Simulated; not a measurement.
## Al2Se3 (alpha (ferroelectric) quintuple layer): the gap up the ladder of methods

Aim: the gap of Al2Se3 (alpha (ferroelectric) quintuple layer) at several levels of theory on one structure, with the time that each takes.

Program: an electronic-structure code. Level of theory: density functionals, hybrids and G0W0, plane waves, PAW. Results are calculated unless marked as measured.

## 1. Set-up

The cell holds 5 atoms: 3 Se and 2 Al. Its edges and angles: a = 3.790 Å, b = 3.790 Å, c = 35.700 Å, α = 90.0°, β = 90.0°, γ = 120.0°. Vacuum lies along c.

The structure was relaxed with PBE. The runs that relaxed it are not among those shown. The Coulomb interaction is cut off across the vacuum.

The logs state that the PAW files were generated under PBE.

## 2. PBE on the 6×6×1 mesh

Levels along a band path and on the mesh show where this functional puts the band edges.

This step: DFT, PBE, plane waves, PAW; PAW set soft_1.

The input, input.yaml:

```yaml
crystal:
  lattice:
    - [3.7897032775, 0.0, 0.0]
    - [-1.8948516388, 3.2819793111, 0.0]
    - [0.0, 0.0, 35.7]
  atoms:
    - { symbol: Se, position: [0.0, 0.0, 0.587686756] }
    - { symbol: Al, position: [0.3333333333, 0.6666666667, 0.5559933346] }
    - { symbol: Se, position: [0.3333333333, 0.6666666667, 0.490792555] }
    - { symbol: Al, position: [0.6666666667, 0.3333333333, 0.4464901811] }
    - { symbol: Se, position: [0.0, 0.0, 0.412313244] }
  periodic: [true, true, false]
kpoints:
  mp_grid: { grid: [6, 6, 1] }
  band_path:
    path:
      - [0, 0, 0]
      - [0.5, 0, 0]
      - [0.3333333333333, 0.3333333333333, 0]
      - [0, 0, 0]
    npoints: 10
hamiltonian:
  xc: pbe
  pseudopotentials: { kind: paw, paw: { folder: soft_1 } }
scf:
  occupations: { method: fermi_dirac, width: 0.02 }
  n_extra_bands: 5
output:
  eigenvalues: true
  forces: true
  stress: true
  write_density: true
  write_potential: true
  elf: true
  volumetric_format: npy
```

The run is started by

```
$ dft run input.yaml --threads 4 --pin off --max-ram 17510MiB --backend cpu --events-out ev --progress --plain --runs-dir out
```

Numbers of over 12 decimals in the logs are rounded to 6 here.

The log of the run:

```text
scf.n_extra_bands = 5 over 27 filled bands (N_el = 54.0): the run solves 32 bands
Engine: dft, aarch64-unknown-linux-gnu
Pseudopotentials: kind: paw
Pseudopotential: Se, paw, valence charge 16, recommended cutoff 420 eV (normal), soft_1/Se.paw
Pseudopotential: Al, paw, valence charge 3, recommended cutoff 420 eV (normal), soft_1/Al.paw
Functional definition: PBE
  parameter kappa = 0.804
  parameter beta = 0.066725
  exchange = pbe_x(kappa = kappa, mu = beta*pi^2/3)
  correlation = pbe_c(beta = beta)
Crystal: 5 atoms, lattice volume = 444.027 Å³
Basis set: ecut = 420 eV, 8687 PW (Γ), exchange–correlation on 54×54×480 points (8 copies of the dense FFT grid, shifted against one another)
Bands: 32, of which v1, the nominal top of the filled ones, is band 27 counted from 1 (26 counted from 0)
Symmetry: 6 space group operations
Space group: P3m1 (ITA 156), of the structure as read, at distance tolerance 7.6e-5 Å
k-points: 7 of 36 (time reversal used)
Non-local potential: Se, projectors of the file, l = 0: 2, l = 1: 2, l = 2: 3, l = 3: 1
Non-local potential: Al, projectors of the file, l = 0: 2, l = 1: 2, l = 2: 1
PAW form: soft (Blöchl's): semilocal exchange-correlation on the pseudo side does not see the compensation charge
PAW one-centre angular grid: Se, 590 points (default); XC on 64 Gauss nodes
PAW one-centre angular grid: Al, 110 points (default); XC on 64 Gauss nodes
Initial density: superposition of atomic densities (neutral atoms: chi_scale 0, normalization atom)
Initial wavefunctions: pseudopotential atomic-orbital guess
Functional: x = pbe(κ = 0.804, μ = 0.219515), c = pbe(β = 0.066725)
SCF iter   1: F=—  HF=-17486.974480 eV  |F-HF|=—  |Δ(HF+E_count)|=         —  Δρ=1.73e-2  dr2=2.73e0  ethr=3.10e-3  ⟨swp⟩=13.0  Hψ=1346  notcnv=0
preconditioner: auto → Resta (q_TF=auto, 1.920 Å⁻¹)  ε∞=1.8  [insulator: Δε(μ)=2.515 eV  Ē_g=9.619 eV  σ=0.020 eV  W_gap=1.00  n_scr=26 (ndim 8)  ℏωp=8.6 eV  f_vac=0.715  D(μ)=0.00/eV (n_scr^D=0)  ε∞_Penn≈1.8  vacuum switching on, ρ_ref=6.7e-3 e/Å³]
SCF iter   2: F=—  HF=-17486.673548 eV  |F-HF|=—  |Δ(HF+E_count)|=   3.01e-1  Δρ=9.43e-3  dr2=3.15e0  ethr=3.10e-3  ⟨swp⟩=5.0  Hψ=450  notcnv=0  defer=7
SCF iter   3: F=—  HF=-17486.557291 eV  |F-HF|=—  |Δ(HF+E_count)|=   1.16e-1  Δρ=7.10e-3  dr2=1.46e0  ethr=3.10e-3  ⟨swp⟩=4.3  Hψ=413  notcnv=0  defer=4
SCF iter   4: F=—  HF=-17486.420357 eV  |F-HF|=—  |Δ(HF+E_count)|=   1.37e-1  Δρ=3.84e-3  dr2=3.47e-1  ethr=2.71e-3  ⟨swp⟩=2.4  Hψ=317  notcnv=0  defer=7
SCF iter   5: F=—  HF=-17486.376527 eV  |F-HF|=—  |Δ(HF+E_count)|=   4.38e-2  Δρ=9.01e-4  dr2=1.07e-2  ethr=6.43e-4  ⟨swp⟩=3.9  Hψ=390  notcnv=0  defer=7
SCF iter   6: F=—  HF=-17486.375330 eV  |F-HF|=—  |Δ(HF+E_count)|=   1.20e-3  Δρ=1.99e-4  dr2=3.65e-4  ethr=1.98e-5  ⟨swp⟩=4.1  Hψ=414  notcnv=0  defer=7
SCF iter   7: F=—  HF=-17486.375367 eV  |F-HF|=—  |Δ(HF+E_count)|=   3.78e-5  Δρ=9.22e-5  dr2=3.86e-5  ethr=6.75e-7  ⟨swp⟩=3.0  Hψ=354  notcnv=0  defer=7
SCF iter   8: F=—  HF=-17486.375430 eV  |F-HF|=—  |Δ(HF+E_count)|=   6.21e-5  Δρ=2.80e-5  dr2=8.43e-6  ethr=7.15e-8  ⟨swp⟩=3.6  Hψ=399  notcnv=0  defer=7
SCF iter   9: F=—  HF=-17486.375432 eV  |F-HF|=—  |Δ(HF+E_count)|=   2.49e-6  Δρ=9.07e-6  dr2=1.82e-6  ethr=1.56e-8  ⟨swp⟩=2.4  Hψ=298  notcnv=0  defer=7
SCF iter  10: F=-17486.375432 eV  HF=-17486.375432 eV  |F-HF|=1.30e-8  |Δ(HF+E_count)|=   2.12e-7  Δρ=2.63e-6  dr2=5.74e-8  ethr=1.85e-10  ⟨swp⟩=23.1  Hψ=2389  notcnv=0
SCF 1 converged in 10 iterations: F = -17486.375432 eV  dr2 = 5.74e-8
[...]
NSCF: frozen V_eff on 31 k-points
WARN: The input density's exchange-correlation potential varies sharply where the density is thin. Do not read a vacuum level from v_tot or v_xc, or from such a field of the output density. On a cell that repeats whose density bears no net charge and no dipole along the vacuum's axis use v_es (v_loc + v_h of the components); under efield.dipole_correction with no amplitude use v_es + v_field, which holds any external [...]
SCF converged after 10 iterations
Free energy (F): -17486.375432 eV
Harris-Foulkes:  -17486.375432 eV  (|F-HF|=1.30e-8)
Internal energy: -17486.375432 eV  (E = F + TS)
E sigma→0 (E₀):  -17486.375432 eV
Fermi energy:    -4.769665 eV
--- Per-component energies (eV) ---
  E_band       = -1836.326130
  E_kinetic    = 378.812526
  E_local      = -135910.956127  (includes V_loc(G=0)·N_el)
  E_nonlocal   = -1044.905696
  E_hartree    = 67820.941101
  E_xc         = -331.379827
  E_vxc        = -330.389929  (∫ρ·V_xc dr)
  E_paw        = -7328.416485  (= ΣΔE_a)
  E_vpaw       = -570.780180  (= ΣTr[D̂ρ^β])
  E_aug_tail   = -0.001101  (compensation charges beyond the density's cutoff)
  E_ewald      = 58929.530177
  E_smearing   = -0.000000  (= −TS)
  E_closure    = 0.000000  (closes the sum)
  Σ components = -17486.375432   (vs F -17486.375432, Δ=0.00e0)
--- Forces (eV/Å), atoms counted from 1 ---
  atom   1  Se     0.00000000     0.00000000    -0.00173321
  atom   2  Al    -0.00000000     0.00000000     0.00425402
  atom   3  Se    -0.00000000     0.00000000    -0.00036882
  atom   4  Al     0.00000000     0.00000000     0.00053826
  atom   5  Se     0.00000000    -0.00000000    -0.00270355
  max |Σ_I F_I| component: 1.33e-5 eV/Å
--- 2D stress c σ (N/m, compression-positive) ---
       -0.006292      -0.000000      -0.000000
        0.000000      -0.006292       0.000000
        0.000000       0.000000       0.000000
  P = ½ c Tr σ = -0.0063 N/m
--- Band table (eV; the first three rows and the last of 7) ---
  k-point 0: bands = [... 23 lower, -6.0448, -6.0448, -5.6887, -5.6887, -3.8823, -2.5872 (-2.5871°), -1.6458 (-1.6459°), -1.2850, ... 1 higher]
  k-point 1: bands = [... 23 lower, -6.7949, -6.6183, -6.3266, -5.6276, -2.9629, -2.1682 (-2.1682°), -1.6866 (-1.6866°), -0.8597, ... 1 higher]
  k-point 2: bands = [... 23 lower, -7.6650, -7.2767, -6.3984, -5.8708, -3.5986, -2.9513, -2.2713, -0.8844, ... 1 higher]
  k-point 6: bands = [... 23 lower, -8.2791, -8.1307, -7.5078, -5.9437, -3.3623, -2.3642, -0.8650, -0.7360, ... 1 higher]
  ° read free of the cell's end (the report's vacuum.weakly_bound_levels)
```

Run time: 8.6 s. Hardware: 4 threads of Arm Neoverse V1, shared host; peak memory 0.8 GiB; 33 s of CPU time.

Numbers from this step:

- filled bands: 27
- gap: 1.690 eV
- valence top at: k = (0.100, 0.000, 0.000)
- conduction bottom at: M
- least direct gap: 1.806 eV
- cell height: 35.7 Å
- thickness between outer atoms: 6.261 Å
- ionisation potential (top face): 4.751 eV
- electron affinity (top face): 3.061 eV

Over mesh and path the gap is 1.690 eV, from k = (0.100, 0.000, 0.000) to k = (0.500, 0.000, 0.000). The least direct gap found is 1.806 eV, at k = Γ. On the 6×6×1 mesh alone the same run gives 1.702 eV, so that mesh misses an edge of PBE: 1.702 − 1.690 = +0.012 eV. The program's warnings for this run: xc potential rough in thin density.

## 3. PBE+SOC on the 9×9×1 mesh

This run has two-component orbitals with spin-orbit coupling.

This step: DFT, PBE with spin-orbit coupling, plane waves, PAW; PAW set soft_1.

input.yaml, as its differences from that of step 2:

```diff
@@ -13,3 +13,3 @@
 kpoints:
-  mp_grid: { grid: [6, 6, 1] }
+  mp_grid: { grid: [9, 9, 1] }
   band_path:
@@ -23,6 +23,9 @@
   xc: pbe
-  pseudopotentials: { kind: paw, paw: { folder: soft_1 } }
+  pseudopotentials: { kind: paw_fr, paw: { folder: soft_1 } }
 scf:
-  occupations: { method: fermi_dirac, width: 0.02 }
-  n_extra_bands: 5
+  occupations: { method: fixed }
+  n_extra_bands: 10
+magnetization:
+  noncollinear: true
+  spin_orbit: true
 output:
@@ -31,5 +34 @@
   stress: true
-  write_density: true
-  write_potential: true
-  elf: true
-  volumetric_format: npy
```

The log of the run:

```text
[...]
non-collinear run that drives no moment, with spin-orbit: no starting moment large enough to seed its density (crystal.atoms[].spin), no starting occupations that ask for one, no magnetisation constraint and no magnetic field, so the semilocal B_xc is pinned to zero
Crystal: 5 atoms, lattice volume = 444.027 Å³
Basis set: ecut = 420 eV, 8687 PW (Γ), exchange–correlation on 54×54×480 points (8 copies of the dense FFT grid, shifted against one another)
Bands: 64, of which v1, the nominal top of the filled ones, is band 54 counted from 1 (53 counted from 0)
Symmetry: 6 space group operations + 6 with time reversal
[...]
k-points: 12 of 81 (time reversal used)
Projection manifold: j_resolved (fully-relativistic pseudo-atomic orbitals)
[...]
atom   3  Se     0.00000000     0.00000000    -0.00037789
  atom   4  Al     0.00000000     0.00000000     0.00325098
  atom   5  Se    -0.00000000     0.00000000    -0.01160206
  max |Σ_I F_I| component: 2.34e-5 eV/Å
--- 2D stress c σ (N/m, compression-positive) ---
       -0.039842       0.000000       0.000000
       -0.000000      -0.039842      -0.000000
        0.000000       0.000000       0.000000
  P = ½ c Tr σ = -0.0398 N/m
--- Band table (eV; the first three rows and the last of 12) ---
  k-point 0: bands = [... 50 lower, -5.7998, -5.7998, -5.5657, -5.5657, -3.8806, -3.8806, -2.5875 (-2.5875°), -2.5875 (-2.5875°), ... 6 higher]
  k-point 1: bands = [... 50 lower, -6.1448, -6.0660, -5.6026, -5.5916, -3.2601, -3.2257, -2.0989 (-2.0989°), -2.0640 (-2.0640°), ... 6 higher]
  k-point 2: bands = [... 50 lower, -6.4203, -6.3293, -5.6855, -5.6777, -3.0748, -3.0743, -2.3656, -2.3506, ... 6 higher]
  k-point 11: bands = [... 50 lower, -7.5741, -7.4436, -5.9763, -5.9177, -3.3880, -3.3397, -2.4001, -2.3343, ... 6 higher]
  ° read free of the cell's end (the report's vacuum.weakly_bound_levels)
[key lines of the parts left out:]
SCF converged after 10 iterations
Magnetization: |M| = 0.0000 μB,  M = (+0.0000, +0.0000, +0.0000) μB
Free energy (F): -17486.877772 eV
Fermi energy:    -5.565705 eV
```

Elapsed: 87 s, on 4 threads; peak memory 2.4 GiB.

Numbers from this step:

```yaml
filled_bands: 54
gap: 1.639 eV
valence_top_at: Γ
conduction_bottom_at: M
least_direct_gap: 1.685 eV
cell_height: 35.7 Å
thickness_between_outer_atoms: 6.261 Å
ionisation_potential_top_face: 4.703 eV
electron_affinity_top_face: 3.064 eV
```

Over mesh and path the gap is 1.639 eV, from k = Γ to k = (0.500, 0.000, 0.000). The least direct gap found is 1.685 eV, at k = Γ. On the 9×9×1 mesh alone the same run gives 1.668 eV, so that mesh misses an edge of PBE+SOC: 1.668 − 1.639 = +0.029 eV. PBE+SOC against PBE: 1.639 − 1.690 = −0.051 eV. The runs also differ in mesh (6×6×1 and 9×9×1), and the valence top lies at another k point, so how much of this comes from spin-orbit coupling alone is not known.

## 4. HSE06 on the 6×6×1 mesh

HSE06 mixes in a quarter of exact exchange at short range.

This step: DFT, HSE06, plane waves, PAW; PAW set soft_1.

The input, input.yaml:

```yaml
crystal:
  lattice:
    - [3.7897032775, 0.0, 0.0]
    - [-1.8948516388, 3.2819793111, 0.0]
    - [0.0, 0.0, 35.7]
  atoms:
    - { symbol: Se, position: [0.0, 0.0, 0.587686756] }
    - { symbol: Al, position: [0.3333333333, 0.6666666667, 0.5559933346] }
    - { symbol: Se, position: [0.3333333333, 0.6666666667, 0.490792555] }
    - { symbol: Al, position: [0.6666666667, 0.3333333333, 0.4464901811] }
    - { symbol: Se, position: [0.0, 0.0, 0.412313244] }
  periodic: [true, true, false]
kpoints:
  mp_grid: { grid: [6, 6, 1] }
  band_path:
    path:
      - [0.0, 0.0, 0.0]
      - [0.5, 0.0, 0.0]
      - [0.3333333333, 0.3333333333, 0.0]
      - [0.1, 0.0, 0.0]
    npoints: 1
hamiltonian:
  xc: hse06
  pseudopotentials: { kind: paw, paw: { folder: soft_1 } }
scf:
  occupations: { method: fixed }
  n_extra_bands: 5
  convergence: { dr2_threshold: 1.0e-10 }
output:
  eigenvalues: true
  write_density: true
  write_potential: true
  elf: true
  volumetric_format: npy
```

The log of the run:

```text
[...]
davidson cushion auto → on  (no smearing: the cushion is to keep the highest requested band from converging to the state above it; pin scf.eigensolver.cushion to override)
Crystal: 5 atoms, lattice volume = 444.027 Å³
Basis set: ecut = 420 eV, 8687 PW (Γ)
Bands: 32, of which v1, the nominal top of the filled ones, is band 27 counted from 1 (26 counted from 0)
Symmetry: 6 space group operations
[...]
k-points: 7 of 36 (time reversal used)
[...]
k-point 0: bands = [... 23 lower, -6.6832, -6.6832, -6.2451, -6.2451, -3.6351, -2.2454, -1.3664, -1.1458, ... 1 higher]
  k-point 1: bands = [... 23 lower, -7.4215, -7.2896, -6.9571, -6.1953, -2.7033, -1.8599, -1.3928, -0.7707, ... 1 higher]
  k-point 2: bands = [... 23 lower, -8.4240, -8.0092, -7.0227, -6.4622, -3.4220, -2.6979, -2.0013, -0.6071, ... 1 higher]
  k-point 6: bands = [... 23 lower, -9.1025, -8.9771, -8.1954, -6.5501, -3.1923, -2.0628, -0.4718, -0.4172, ... 1 higher]
  the weakly bound empty levels are not read free of the cell's end (exact_exchange)
[key lines of the parts left out:]
Free energy (F): -17491.975813 eV
Fermi energy:    -6.195337 eV
```

The job ended after 2.6 min (4 threads; peak memory 6.5 GiB; 9.8 min of CPU time).

Numbers from this step:

```yaml
gap: 2.399 eV
valence_top_at: k = (0.100, 0.000, 0.000)
conduction_bottom_at: M
least_direct_gap: 2.610 eV
ionisation_potential_top_face: 5.199 eV
electron_affinity_top_face: 2.800 eV
exact_exchange_fraction: 0.25
```

Over mesh and listed points the gap is 2.399 eV, from k = (0.100, 0.000, 0.000) to k = (0.500, 0.000, 0.000). The least direct gap found is 2.610 eV, at k = Γ. On the 6×6×1 mesh alone the same run gives 2.417 eV, so that mesh misses an edge of HSE06: 2.417 − 2.399 = +0.018 eV. HSE06 against PBE: 2.399 − 1.690 = +0.709 eV, with the same mesh, files and cutoff, and both edges at the same k points. The program's warnings for this run: metallic iterate; xc potential rough in thin density.

## 5. PBE0 on the 6×6×1 mesh

PBE0 mixes in a quarter of exact exchange at all distances.

This step: DFT, PBE0, plane waves, PAW; PAW set soft_1.

input.yaml, as its differences from that of step 4:

```diff
@@ -22,3 +22,3 @@
 hamiltonian:
-  xc: hse06
+  xc: pbe0
   pseudopotentials: { kind: paw, paw: { folder: soft_1 } }
@@ -27,8 +27,3 @@
   n_extra_bands: 5
-  convergence: { dr2_threshold: 1.0e-10 }
 output:
   eigenvalues: true
-  write_density: true
-  write_potential: true
-  elf: true
-  volumetric_format: npy
```

The log of the run:

```text
[...]
Crystal: 5 atoms, lattice volume = 444.027 Å³
Basis set: ecut = 420 eV, 8687 PW (Γ)
Bands: 32, of which v1, the nominal top of the filled ones, is band 27 counted from 1 (26 counted from 0)
Symmetry: 6 space group operations
[...]
k-points: 7 of 36 (time reversal used)
[...]
k-point 0: bands = [... 23 lower, -7.0388, -7.0388, -6.5925, -6.5925, -3.3219, -1.9211, -1.1222, -0.8609, ... 1 higher]
  k-point 1: bands = [... 23 lower, -7.7878, -7.6538, -7.3243, -6.5427, -2.3700, -1.5147, -1.0579, -0.5669, ... 1 higher]
  k-point 2: bands = [... 23 lower, -8.8039, -8.3811, -7.3916, -6.8168, -3.0890, -2.3510, -1.6522, -0.2715, ... 1 higher]
  k-point 6: bands = [... 23 lower, -9.4984, -9.3705, -8.5710, -6.9128, -2.8506, -1.7069, -0.0920, -0.0591, ... 1 higher]
  the weakly bound empty levels are not read free of the cell's end (exact_exchange)
[key lines of the parts left out:]
Free energy (F): -17492.113628 eV
Fermi energy:    -6.542654 eV
```

It took 2.4 min on 4 threads; peak memory 6.5 GiB.

Numbers from this step:

```yaml
gap: 3.075 eV
valence_top_at: k = (0.100, 0.000, 0.000)
conduction_bottom_at: M
least_direct_gap: 3.271 eV
ionisation_potential_top_face: 5.532 eV
electron_affinity_top_face: 2.457 eV
exact_exchange_fraction: 0.25
```

Over mesh and listed points the gap is 3.075 eV, from k = (0.100, 0.000, 0.000) to k = (0.500, 0.000, 0.000). The least direct gap found is 3.271 eV, at k = Γ. On the 6×6×1 mesh alone the same run gives 3.095 eV, so that mesh misses an edge of PBE0: 3.095 − 3.075 = +0.020 eV. PBE0 against HSE06: 3.075 − 2.399 = +0.676 eV, with the same mesh, files and cutoff, and both edges at the same k points. The program's warnings for this run: metallic iterate.

## 6. G0W0@PBE, 6×6×1 mesh, 528 empty bands, screening to 65 eV, PAW set soft_1 files

G0W0 replaces the xc potential by a self-energy built once from the orbitals of the start. Levels are corrected in the window of bands that the input names, at points of the mesh.

This step: G0W0 on PBE, plane waves, PAW; PAW set soft_1.

input.yaml, as its differences from that of step 5:

```diff
@@ -14,11 +14,4 @@
   mp_grid: { grid: [6, 6, 1] }
-  band_path:
-    path:
-      - [0.0, 0.0, 0.0]
-      - [0.5, 0.0, 0.0]
-      - [0.3333333333, 0.3333333333, 0.0]
-      - [0.1, 0.0, 0.0]
-    npoints: 1
 hamiltonian:
-  xc: pbe0
+  xc: pbe
   pseudopotentials: { kind: paw, paw: { folder: soft_1 } }
@@ -26,4 +19,8 @@
   occupations: { method: fixed }
-  n_extra_bands: 5
-output:
-  eigenvalues: true
+  convergence: { dr2_threshold: 1.0e-10 }
+gw:
+  n_empty_bands: 528
+  ecut_chi: 65.0
+  qp_bands: [v2, c2]
+  qp_kpoints: band_edges
+  screening: { model: contour_deformation }
```

The log of the run:

```text
[...]
Crystal: 5 atoms, lattice volume = 444.027 Å³
Basis set: ecut = 420 eV, 8687 PW (Γ)
Bands: 33, of which v1, the nominal top of the filled ones, is band 27 counted from 1 (26 counted from 0)
Symmetry: 6 space group operations
[...]
k-points: 7 of 36 (time reversal used)
[...]
1    29     -2.1682    -7.7001    -3.5891   -11.9718  0.7733    -1.4755    -1.4857  root
[...]
6    26     -7.5078   -16.7191     2.1404   -13.8469  0.7339    -8.2567    -8.2395  root
     6    27     -5.9436   -16.8305     1.9481   -14.1531  0.7471    -6.6864    -6.6728  root
     6    28     -3.3623    -6.5218    -3.3734   -10.4175  0.7806    -2.8353    -2.8400  root
     6    29     -2.3643    -8.1669    -3.5898   -12.5262  0.7720    -1.5817    -1.5949  root
[key lines of the parts left out:]
SCF converged after 13 iterations
Free energy (F): -17486.375425 eV
Fermi energy:    -5.627555 eV
```

It took 9.8 min on 4 threads; peak memory 6.3 GiB; 38 min of CPU time.

This step gave:

- bands summed: 555
- plane waves in the screening matrix: 557
- G0W0 gap over the corrected points: 2.928 eV
- k of the valence top: 0, 0.1667, 0
- k of the conduction bottom: 0, -0.5, 0
- starting gap on the mesh: 1.702 eV
- Z at the valence top: 0.7607
- Z at the conduction bottom: 0.7844
- least direct G0W0 gap over the corrected points: 3.226 eV

Over 6 of 7 irreducible mesh points the G0W0 gap is 2.928 eV, from k = (0.000, 0.167, 0.000) to k = (0.000, -0.500, 0.000). The PBE gap of this run on the mesh is 1.702 eV. The two states that bound the G0W0 gap lie that far apart at the start, so the correction of the gap is 2.928 − 1.702 = +1.226 eV.

(Continued in part 2 of 2.)

[Paths, hosts, dates, memory and timing lines, banners, echoed tables and standing remarks are left out of the program output.]

[Logs are printed without paths, hosts, clocks, repeated set-up lines and the standing remarks that a program may print on its own settings, such as how far it seeks lower states.]

[Runs of the session that timed out or met a known fault of the program may be left out.]

[Cells called generated may have been cut or substituted from an entry of the Crystallography Open Database or the Materials Project.]

[Hosts, paths, dates, database ids (printed as entryN), source tags and the programs' standing remarks are cut or masked in the printed files.]
